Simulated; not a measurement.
**Simulated STM of OH on Pd(100), top site**

Wanted: filled- and empty-state images of OH on Pd(100), top site.

Program: an electronic-structure code. Level of theory: plane-wave DFT, PBE-D3(BJ), built-in PAW, in the first sound run; inputs show where later runs differ. Results are calculated unless marked as measured.

## (1) Starting point

The cell holds 29 atoms: 27 Pd, 1 O and 1 H. Its edges and angles: a = 8.252 Å, b = 8.252 Å, c = 23.769 Å, α = 90.0°, β = 90.0°, γ = 90.0°. Vacuum lies along c.

## (2) Relaxing the slab

The structure is relaxed first, because levels and dipoles at a surface follow the positions of the outer atoms.

Input file input.yaml:

```yaml
crystal:
  lattice:
    - [8.2519361364, 0.0, 0.0]
    - [0.0, 8.2519361364, 0.0]
    - [0.0, 0.0, 23.76907]
  atoms:
    - { symbol: Pd, position: [0.0, 0.0, 0.3576075968] }
    - { symbol: Pd, position: [0.0, 0.33333333, 0.3576075968] }
    - { symbol: Pd, position: [0.0, 0.66666667, 0.3576075968] }
    - { symbol: Pd, position: [0.33333333, 0.0, 0.3576075968] }
    - { symbol: Pd, position: [0.33333333, 0.33333333, 0.3576075968] }
    - { symbol: Pd, position: [0.33333333, 0.66666667, 0.3576075968] }
    - { symbol: Pd, position: [0.66666667, 0.0, 0.3576075968] }
    - { symbol: Pd, position: [0.66666667, 0.33333333, 0.3576075968] }
    - { symbol: Pd, position: [0.66666667, 0.66666667, 0.3576075968] }
    - { symbol: Pd, position: [0.16666667, 0.16666667, 0.4394366292] }
    - { symbol: Pd, position: [0.16666667, 0.5, 0.4394366292] }
    - { symbol: Pd, position: [0.16666667, 0.83333333, 0.4394366292] }
    - { symbol: Pd, position: [0.5, 0.16666667, 0.4394366292] }
    - { symbol: Pd, position: [0.5, 0.5, 0.4394366292] }
    - { symbol: Pd, position: [0.5, 0.83333333, 0.4394366292] }
    - { symbol: Pd, position: [0.83333333, 0.16666667, 0.4394366292] }
    - { symbol: Pd, position: [0.83333333, 0.5, 0.4394366292] }
    - { symbol: Pd, position: [0.83333333, 0.83333333, 0.4394366292] }
    - { symbol: Pd, position: [0.0, 0.0, 0.5212656616] }
    - { symbol: Pd, position: [0.0, 0.33333333, 0.5212656616] }
    - { symbol: Pd, position: [0.0, 0.66666667, 0.5212656616] }
    - { symbol: Pd, position: [0.33333333, 0.0, 0.5212656616] }
    - { symbol: Pd, position: [0.33333333, 0.33333333, 0.5212656616] }
    - { symbol: Pd, position: [0.33333333, 0.66666667, 0.5212656616] }
    - { symbol: Pd, position: [0.66666667, 0.0, 0.5212656616] }
    - { symbol: Pd, position: [0.66666667, 0.33333333, 0.5212656616] }
    - { symbol: Pd, position: [0.66666667, 0.66666667, 0.5212656616] }
    - { symbol: O, position: [0.0, 0.0, 0.6012014774] }
    - { symbol: H, position: [0.0, 0.0, 0.6423924032] }
kpoints:
  mp_grid: { grid: [4, 4, 1] }
hamiltonian:
  xc: pbe
  dispersion: d3bj
scf:
  occupations: { method: fermi_dirac, width: 0.1 }
  convergence: { dr2_threshold: 1.0e-08 }
efield:
  axis: 3
  dipole_correction: true
  ramp_position: 0.97
  ramp_width: 0.06
relax:
  f_tol: 0.015
  max_steps: 90
  constraints: [{ sites: [0, 1, 2, 3, 4, 5, 6, 7, 8] }]
output:
  write_potential: true
  write_density: true
  volumetric_format: npy
```

Started as:

```sh
dft run input.yaml --threads 4 --pin off --max-ram 12288MiB --backend cpu --events-out ev --progress --plain --runs-dir out
```

Numbers of over 12 decimals in the logs are rounded to 6 here.

The program printed:

```text
Engine: dft, aarch64-unknown-linux-gnu
Pseudopotentials: kind: paw
Pseudopotential: Pd, paw, valence charge 18, recommended cutoff 420 eV (normal), Pd.paw
Pseudopotential: O, paw, valence charge 6, recommended cutoff 420 eV (normal), O.paw
Pseudopotential: H, paw, valence charge 1, recommended cutoff 420 eV (normal), H.paw
Functional definition: PBE
  parameter kappa = 0.804
  parameter beta = 0.066725
  exchange = pbe_x(kappa = kappa, mu = beta*pi^2/3)
  correlation = pbe_c(beta = beta)
Crystal: 29 atoms, lattice volume = 1618.542 Å³
Basis set: ecut = 420 eV, 31639 PW (Γ), exchange–correlation on 120×120×320 points (8 copies of the dense FFT grid, shifted against one another)
Bands: 296, of which v1, the nominal top of the filled ones, is band 247 counted from 1 (246 counted from 0)
Symmetry: 8 space group operations
Space group: P4mm (ITA 99), of the structure as read, at distance tolerance 1.2e-4 Å
k-points: 6 of 16
Non-local potential: Pd, projectors of the file, l = 0: 2, l = 1: 2, l = 2: 2, l = 3: 1
Non-local potential: O, projectors of the file, l = 0: 2, l = 1: 2, l = 2: 1
Non-local potential: H, projectors of the file, l = 0: 2, l = 1: 1
PAW form: soft (Blöchl's): semilocal exchange-correlation on the pseudo side does not see the compensation charge
PAW one-centre angular grid: Pd, 590 points (default); XC on 64 Gauss nodes
PAW one-centre angular grid: O, 110 points (default); XC on 64 Gauss nodes
PAW one-centre angular grid: H, 110 points (default); XC on 64 Gauss nodes
Initial density: superposition of atomic densities (neutral atoms: chi_scale 0, normalization atom), corrected by the library's trained network
Initial wavefunctions: pseudopotential atomic-orbital guess
Functional: x = pbe(κ = 0.804, μ = 0.219515), c = pbe(β = 0.066725)
SCF iter   1: F=—  HF=-188848.145432 eV  |F-HF|=—  |Δ(HF+E_count)|=         —  Δρ=6.17e-3  dr2=1.82e0  ethr=1.77e-3  p=0.108 e·Å  D=1.21e-2 V/Å  ΔV_dip=-0.29 eV  dr2_dipole=1.75e-1  V_vac-E_F(+/−)=4.63/4.92 eV  ⟨swp⟩=7.2  Hψ=7430  notcnv=0  defer=89
efield: sawtooth ramp at fractional position 0.9700 (set: `efield.ramp_position`, or a place that a band, a saddle search or an elastic batch's reference lends), width 0.0600; the density the first Hamiltonian is built on has a dipole p = 0.108 e·Å; the dipole correction subtracts the counter field D = 1.21e-2 V/Å, which shifts the + side's vacuum level by -0.29 eV against the − side's; the planar-averaged density in the ramp window peaks in size at 1.1e-5 e/Å³
preconditioner: auto → LDOS  [metal: Δε(μ)=0.005 eV  Ē_g=6.400 eV  σ=0.100 eV  W_gap=0.01  n_scr=296 (ndim 8)  ℏωp=15.4 eV  f_vac=0.681  D(μ)=57.47/eV (n_scr^D=462)  β→1.0]
SCF iter   2: F=—  HF=-188848.148724 eV  |F-HF|=—  |Δ(HF+E_count)|=   3.29e-3  Δρ=5.37e-3  dr2=6.67e-1  ethr=3.70e-4  p=0.092 e·Å  D=1.02e-2 V/Å  ΔV_dip=-0.24 eV  dr2_dipole=1.96e-2  V_vac-E_F(+/−)=4.85/5.10 eV  ⟨swp⟩=2.3  Hψ=2996  notcnv=0  defer=151
SCF iter   3: F=—  HF=-188848.045580 eV  |F-HF|=—  |Δ(HF+E_count)|=   1.03e-1  Δρ=2.20e-3  dr2=2.73e-1  ethr=1.35e-4  p=0.088 e·Å  D=9.88e-3 V/Å  ΔV_dip=-0.23 eV  dr2_dipole=1.82e-2  V_vac-E_F(+/−)=4.80/5.03 eV  ⟨swp⟩=2.0  Hψ=2576  notcnv=0  defer=151
SCF iter   4: F=—  HF=-188848.041465 eV  |F-HF|=—  |Δ(HF+E_count)|=   4.11e-3  Δρ=1.56e-3  dr2=9.47e-2  ethr=5.53e-5  p=0.089 e·Å  D=9.93e-3 V/Å  ΔV_dip=-0.24 eV  dr2_dipole=5.77e-3  V_vac-E_F(+/−)=4.81/5.05 eV  ⟨swp⟩=2.0  Hψ=1726  notcnv=0  defer=151
SCF iter   5: F=—  HF=-188848.036551 eV  |F-HF|=—  |Δ(HF+E_count)|=   4.91e-3  Δρ=6.29e-4  dr2=1.31e-2  ethr=1.92e-5  p=0.087 e·Å  D=9.68e-3 V/Å  ΔV_dip=-0.23 eV  dr2_dipole=1.50e-5  V_vac-E_F(+/−)=4.84/5.07 eV  ⟨swp⟩=2.0  Hψ=2157  notcnv=0  defer=151
SCF iter   6: F=—  HF=-188848.036960 eV  |F-HF|=—  |Δ(HF+E_count)|=   4.08e-4  Δρ=2.72e-4  dr2=3.37e-3  ethr=2.65e-6  p=0.087 e·Å  D=9.70e-3 V/Å  ΔV_dip=-0.23 eV  dr2_dipole=1.15e-4  V_vac-E_F(+/−)=4.84/5.07 eV  ⟨swp⟩=1.8  Hψ=2355  notcnv=0  defer=151
SCF iter   7: F=—  HF=-188848.037265 eV  |F-HF|=—  |Δ(HF+E_count)|=   3.05e-4  Δρ=1.31e-4  dr2=7.93e-4  ethr=6.83e-7  p=0.087 e·Å  D=9.73e-3 V/Å  ΔV_dip=-0.23 eV  dr2_dipole=5.91e-5  V_vac-E_F(+/−)=4.84/5.07 eV  ⟨swp⟩=2.0  Hψ=1639  notcnv=0  defer=151
SCF iter   8: F=—  HF=-188848.037287 eV  |F-HF|=—  |Δ(HF+E_count)|=   2.22e-5  Δρ=3.23e-5  dr2=5.84e-5  ethr=1.61e-7  p=0.087 e·Å  D=9.69e-3 V/Å  ΔV_dip=-0.23 eV  dr2_dipole=9.44e-6  V_vac-E_F(+/−)=4.84/5.07 eV  ⟨swp⟩=1.5  Hψ=1788  notcnv=0  defer=151
SCF iter   9: F=—  HF=-188848.037622 eV  |F-HF|=—  |Δ(HF+E_count)|=   3.34e-4  Δρ=1.39e-5  dr2=6.42e-6  ethr=1.19e-8  p=0.087 e·Å  D=9.68e-3 V/Å  ΔV_dip=-0.23 eV  dr2_dipole=4.60e-7  V_vac-E_F(+/−)=4.84/5.07 eV  ⟨swp⟩=2.2  Hψ=2978  notcnv=0  defer=151
SCF iter  10: F=—  HF=-188848.036956 eV  |F-HF|=—  |Δ(HF+E_count)|=   6.66e-4  Δρ=7.02e-6  dr2=1.57e-6  ethr=1.30e-9  p=0.087 e·Å  D=9.68e-3 V/Å  ΔV_dip=-0.23 eV  dr2_dipole=2.13e-8  V_vac-E_F(+/−)=4.84/5.07 eV  ⟨swp⟩=2.2  Hψ=2637  notcnv=0  defer=151
SCF iter  11: F=—  HF=-188848.036957 eV  |F-HF|=—  |Δ(HF+E_count)|=   1.53e-6  Δρ=3.52e-6  dr2=4.30e-7  ethr=3.18e-10  p=0.087 e·Å  D=9.68e-3 V/Å  ΔV_dip=-0.23 eV  dr2_dipole=6.34e-9  V_vac-E_F(+/−)=4.84/5.07 eV  ⟨swp⟩=2.2  Hψ=2469  notcnv=0  defer=151
SCF iter  12: F=—  HF=-188848.036958 eV  |F-HF|=—  |Δ(HF+E_count)|=   7.01e-7  Δρ=1.79e-6  dr2=1.12e-7  ethr=8.73e-11  p=0.087 e·Å  D=9.68e-3 V/Å  ΔV_dip=-0.23 eV  dr2_dipole=9.59e-10  V_vac-E_F(+/−)=4.84/5.07 eV  ⟨swp⟩=2.2  Hψ=2593  notcnv=0  defer=151
SCF iter  13: F=—  HF=-188848.036958 eV  |F-HF|=—  |Δ(HF+E_count)|=   1.47e-7  Δρ=1.03e-6  dr2=3.01e-8  ethr=2.28e-11  p=0.087 e·Å  D=9.68e-3 V/Å  ΔV_dip=-0.23 eV  dr2_dipole=2.40e-12  V_vac-E_F(+/−)=4.84/5.07 eV  ⟨swp⟩=2.5  Hψ=2622  notcnv=0  defer=151
SCF iter  14: F=-188848.036958 eV  HF=-188848.036958 eV  |F-HF|=4.67e-8  |Δ(HF+E_count)|=   8.67e-8  Δρ=4.73e-7  dr2=8.81e-9  ethr=2.03e-12  p=0.087 e·Å  D=9.68e-3 V/Å  ΔV_dip=-0.23 eV  dr2_dipole=1.30e-11  V_vac-E_F(+/−)=4.84/5.07 eV  ⟨swp⟩=9.0  Hψ=10753  notcnv=0
SCF 1 converged in 14 iterations: F = -188848.036958 eV  dr2 = 8.81e-9
  greatest PAW one-centre occupation: 0.999 electrons in one spin orbital (limit 2), on the Pd atom at site 24 (counted from 0), in its partial waves of l = 0
relax step   1: F+E_penalty+E_count = -188848.03695804 eV  Δ(F+E_penalty+E_count) = +0.000e0 eV  max|allowed force component| = 1.644e0 eV/Å  Δτ_max = 0.0000 Å  (14 SCF iters, accepted)
Initial density: handed on by an earlier stage of this run
Initial wavefunctions: those handed on with the density
[...]
SCF iter   3: F=—  HF=-188848.079121 eV  |F-HF|=—  |Δ(HF+E_count)|=   1.55e-6  Δρ=5.82e-6  dr2=7.61e-7  ethr=4.23e-10  p=0.050 e·Å  D=5.57e-3 V/Å  ΔV_dip=-0.13 eV  dr2_dipole=1.04e-8  V_vac-E_F(+/−)=4.94/5.07 eV  ⟨swp⟩=3.0  Hψ=3498  notcnv=0  defer=131
SCF iter   4: F=—  HF=-188848.079121 eV  |F-HF|=—  |Δ(HF+E_count)|=   4.45e-7  Δρ=3.20e-6  dr2=2.29e-7  ethr=1.54e-10  p=0.050 e·Å  D=5.57e-3 V/Å  ΔV_dip=-0.13 eV  dr2_dipole=5.36e-9  V_vac-E_F(+/−)=4.94/5.07 eV  ⟨swp⟩=2.0  Hψ=2960  notcnv=0  defer=131
SCF iter   5: F=—  HF=-188848.079121 eV  |F-HF|=—  |Δ(HF+E_count)|=   3.06e-7  Δρ=1.90e-6  dr2=9.66e-8  ethr=4.65e-11  p=0.050 e·Å  D=5.57e-3 V/Å  ΔV_dip=-0.13 eV  dr2_dipole=9.98e-10  V_vac-E_F(+/−)=4.94/5.07 eV  ⟨swp⟩=2.0  Hψ=2481  notcnv=0  defer=131
SCF iter   6: F=—  HF=-188848.079121 eV  |F-HF|=—  |Δ(HF+E_count)|=   1.18e-7  Δρ=1.12e-6  dr2=4.02e-8  ethr=1.96e-11  p=0.050 e·Å  D=5.57e-3 V/Å  ΔV_dip=-0.13 eV  dr2_dipole=7.03e-11  V_vac-E_F(+/−)=4.94/5.07 eV  ⟨swp⟩=2.0  Hψ=2052  notcnv=0  defer=131
SCF iter   7: F=-188848.079121 eV  HF=-188848.079121 eV  |F-HF|=7.33e-8  |Δ(HF+E_count)|=   3.56e-8  Δρ=5.92e-7  dr2=9.60e-9  ethr=2.03e-12  p=0.050 e·Å  D=5.57e-3 V/Å  ΔV_dip=-0.13 eV  dr2_dipole=4.35e-12  V_vac-E_F(+/−)=4.94/5.07 eV  ⟨swp⟩=7.5  Hψ=10658  notcnv=0
SCF 5 converged in 7 iterations: F = -188848.079121 eV  dr2 = 9.60e-9
relax step   5: F+E_penalty+E_count = -188848.07912148 eV  Δ(F+E_penalty+E_count) = -1.159e-5 eV  max|allowed force component| = 2.008e-3 eV/Å  Δτ_max = 0.0005 Å  (7 SCF iters, accepted)
NSCF: frozen V_eff on 6 k-points
the search or the solves at the SCF's close seem to have found levels that the self-consistency loop had missed (the run counts 1). By its estimate they hold under 1e-12 electrons; where the run keeps them, the occupations were computed again with them
WARN: The input density's exchange-correlation potential varies sharply where the density is thin. Do not read a vacuum level from v_tot or v_xc, or from such a field of the output density. On a cell that repeats whose density bears no net charge and no dipole along the vacuum's axis use v_es (v_loc + v_h of the components); under efield.dipole_correction with no amplitude use v_es + v_field, which holds any external [...]
SCF converged after 7 iterations
Free energy (F): -188848.079121 eV
Harris-Foulkes:  -188848.079121 eV  (|F-HF|=7.33e-8)
Internal energy: -188846.227965 eV  (E = F + TS)
E sigma→0 (E₀):  -188847.153543 eV
Entropy (-TS):   -1.851157 eV (-63.833 meV/atom)
Fermi energy:    1.158247 eV
Dipole field:    D = 0.005573 V/Å  (p = 0.049846 e·Å, saw-weighted, corrected)
Work function:   Φ+ = 4.9378 eV   Φ− = 5.0703 eV
Levels:          The Fermi level and band energies are counted from a zero that moves with the ramp; work functions are not
--- Per-component energies (eV) ---
  E_band       = -12638.272443
  E_kinetic    = 14048.423247
  E_local      = -778824.538128  (includes V_loc(G=0)·N_el)
  E_nonlocal   = 5932.385547
  E_hartree    = 380468.211579
  E_xc         = -4612.598678
  E_vxc        = -5784.955030  (∫ρ·V_xc dr)
  E_paw        = -101427.339538  (= ΣΔE_a)
  E_vpaw       = -8949.786378  (= ΣTr[D̂ρ^β])
  E_aug_tail   = 0.007391  (compensation charges beyond the density's cutoff)
  E_efield     = 0.000139  (sawtooth field / dipole correction)
  E_vefield    = 3.779644  (∫n·V_field dr)
  E_ewald      = 295580.565672
  E_disp       = -11.345195  (pairwise vdW)
  E_smearing   = -1.851157  (= −TS)
  E_closure    = -0.000000  (closes the sum)
  Σ components = -188848.079121   (vs F -188848.079121, Δ=0.00e0)
--- Forces (eV/Å), atoms counted from 1 ---
  atom   1  Pd     0.00000000     0.00000000    -0.04727042
  atom   2  Pd     0.00000000    -0.02556257    -0.00301862
  atom   3  Pd     0.00000000     0.02556257    -0.00301862
  atom   4  Pd    -0.02556257     0.00000000    -0.00301862
  atom   5  Pd    -0.01446692    -0.01446692     0.01474139
  atom   6  Pd    -0.01446692     0.01446692     0.01474139
  atom   7  Pd     0.02556257     0.00000000    -0.00301862
  atom   8  Pd     0.01446692    -0.01446692     0.01474139
  atom   9  Pd     0.01446692     0.01446692     0.01474139
  atom  10  Pd    -0.00000241    -0.00000241     0.00005964
  atom  11  Pd     0.00023400     0.00000000    -0.00017183
  atom  12  Pd    -0.00000241     0.00000241     0.00005964
  atom  13  Pd     0.00000000     0.00023400    -0.00017183
  atom  14  Pd    -0.00000000     0.00000000    -0.00006968
  atom  15  Pd     0.00000000    -0.00023400    -0.00017183
  atom  16  Pd     0.00000241    -0.00000241     0.00005964
  atom  17  Pd    -0.00023400     0.00000000    -0.00017183
  atom  18  Pd     0.00000241     0.00000241     0.00005964
  atom  19  Pd     0.00000000     0.00000000    -0.00039418
  atom  20  Pd     0.00000000     0.00027794     0.00027116
  atom  21  Pd     0.00000000    -0.00027794     0.00027116
  atom  22  Pd     0.00027794     0.00000000     0.00027116
  atom  23  Pd     0.00002969     0.00002969    -0.00001242
  atom  24  Pd     0.00002969    -0.00002969    -0.00001242
  atom  25  Pd    -0.00027794     0.00000000     0.00027116
  atom  26  Pd    -0.00002969     0.00002969    -0.00001242
  atom  27  Pd    -0.00002969    -0.00002969    -0.00001242
  atom  28  O     -0.00000000     0.00000000    -0.00178665
  atom  29  H      0.00000000     0.00000000     0.00200788
  max |Σ_I F_I| component: 3.58e-5 eV/Å
--- Band table (eV; the first three rows and the last of 6) ---
  k-point 0: bands = [... 243 lower, 1.0747, 1.0897, 1.0897, 1.0979, 1.1052, 1.1052, 1.1138, 1.1554, ... 45 higher]
  k-point 1: bands = [... 243 lower, 1.0317, 1.0529, 1.0587, 1.0803, 1.0847, 1.1084, 1.2173, 1.2385, ... 45 higher]
  k-point 2: bands = [... 243 lower, 1.0260, 1.0337, 1.0403, 1.0622, 1.0639, 1.1068, 1.2034, 1.2266, ... 45 higher]
  k-point 5: bands = [... 243 lower, 1.1246, 1.1478, 1.1571, 1.1571, 1.1900, 1.3391, 1.4323, 1.4323, ... 45 higher]
--- Relaxed structure (5 steps of the walk, 5 accepted, 0 SCFs on fresh bases) ---
  F+E_penalty+E_count = -188848.07912148 eV   max|allowed force component| = 2.008e-3 eV/Å
  atoms:
    - { symbol: Pd, position: [0.0, 0.0, 0.3576075968] }
    - { symbol: Pd, position: [0.0, 0.33333333, 0.3576075968] }
    - { symbol: Pd, position: [0.0, 0.66666667, 0.3576075968] }
    - { symbol: Pd, position: [0.33333333, 0.0, 0.3576075968] }
    - { symbol: Pd, position: [0.33333333, 0.33333333, 0.3576075968] }
    - { symbol: Pd, position: [0.33333333, 0.66666667, 0.3576075968] }
    - { symbol: Pd, position: [0.66666667, 0.0, 0.3576075968] }
    - { symbol: Pd, position: [0.66666667, 0.33333333, 0.3576075968] }
    - { symbol: Pd, position: [0.66666667, 0.66666667, 0.3576075968] }
    - { symbol: Pd, position: [0.166025, 0.166025, 0.439939] }
    - { symbol: Pd, position: [0.166531, 0.5, 0.439387] }
    - { symbol: Pd, position: [0.166025, 0.833975, 0.439939] }
    - { symbol: Pd, position: [0.5, 0.166531, 0.439387] }
    - { symbol: Pd, position: [0.5, 0.5, 0.439235] }
    - { symbol: Pd, position: [0.5, 0.833469, 0.439387] }
    - { symbol: Pd, position: [0.833975, 0.166025, 0.439939] }
    - { symbol: Pd, position: [0.833469, 0.5, 0.439387] }
    - { symbol: Pd, position: [0.833975, 0.833975, 0.439939] }
    - { symbol: Pd, position: [0, 0.0, 0.523197] }
    - { symbol: Pd, position: [0, 0.335554, 0.521851] }
    - { symbol: Pd, position: [0, 0.664446, 0.521851] }
    - { symbol: Pd, position: [0.335554, 0, 0.521851] }
    - { symbol: Pd, position: [0.334020, 0.334020, 0.521502] }
    - { symbol: Pd, position: [0.334020, 0.665980, 0.521502] }
    - { symbol: Pd, position: [0.664446, 0.0, 0.521851] }
    - { symbol: Pd, position: [0.665980, 0.334020, 0.521502] }
    - { symbol: Pd, position: [0.665980, 0.665980, 0.521502] }
    - { symbol: O, position: [0, 0.0, 0.605408] }
    - { symbol: H, position: [0, 0.0, 0.645985] }
```

Elapsed: 8.4 min, on 4 threads of Arm Neoverse V2, shared host; peak memory 8.3 GiB.

This run has no spin polarisation although its electron count is odd.

The steps of the relaxation:

```csv
step,energy less that of the first step (eV),largest force component (eV/Å)
1,0.0000,1.6438
2,-0.0368,0.5146
3,-0.0419,0.0705
4,-0.0422,0.0306
5,-0.0422,0.0020
```

The run keeps the 8 symmetry operations that it works with, so distortions that break them were not tested.

The atoms that moved most (Å):

```csv
atom,dx,dy,dz,length
O28,0.000,0.000,0.100,0.100
H29,0.000,0.000,0.085,0.085
Pd19,0.000,0.000,0.046,0.046
Pd20,0.000,0.018,0.014,0.023
Pd22,0.018,0.000,0.014,0.023
Pd25,-0.018,0.000,0.014,0.023
Pd21,0.000,-0.018,0.014,0.023
Pd10,-0.005,-0.005,0.012,0.014
```

Numbers from this step:

- energy at zero smearing: -188847.1535 eV
- work function, upper face: 4.938 eV
- work function, lower face: 5.070 eV
- dipole along the normal: 0.04985 e·Å
- step between the vacuum levels: -0.1325 eV

The relaxation took 5 steps and lowered the energy by 0.042 eV; the largest force on the free atoms ends at 0.0020 eV/Å.

The work function of the upper face is 4.94 eV.

(Part 1 of 3 ends here.)

[Logs are printed without paths, hosts, clocks, repeated set-up lines and the standing remarks that a program may print on its own settings, such as how far it seeks lower states.]

[Hosts, paths, dates, database ids (printed as entryN), source tags and the programs' standing remarks are cut or masked in the printed files.]
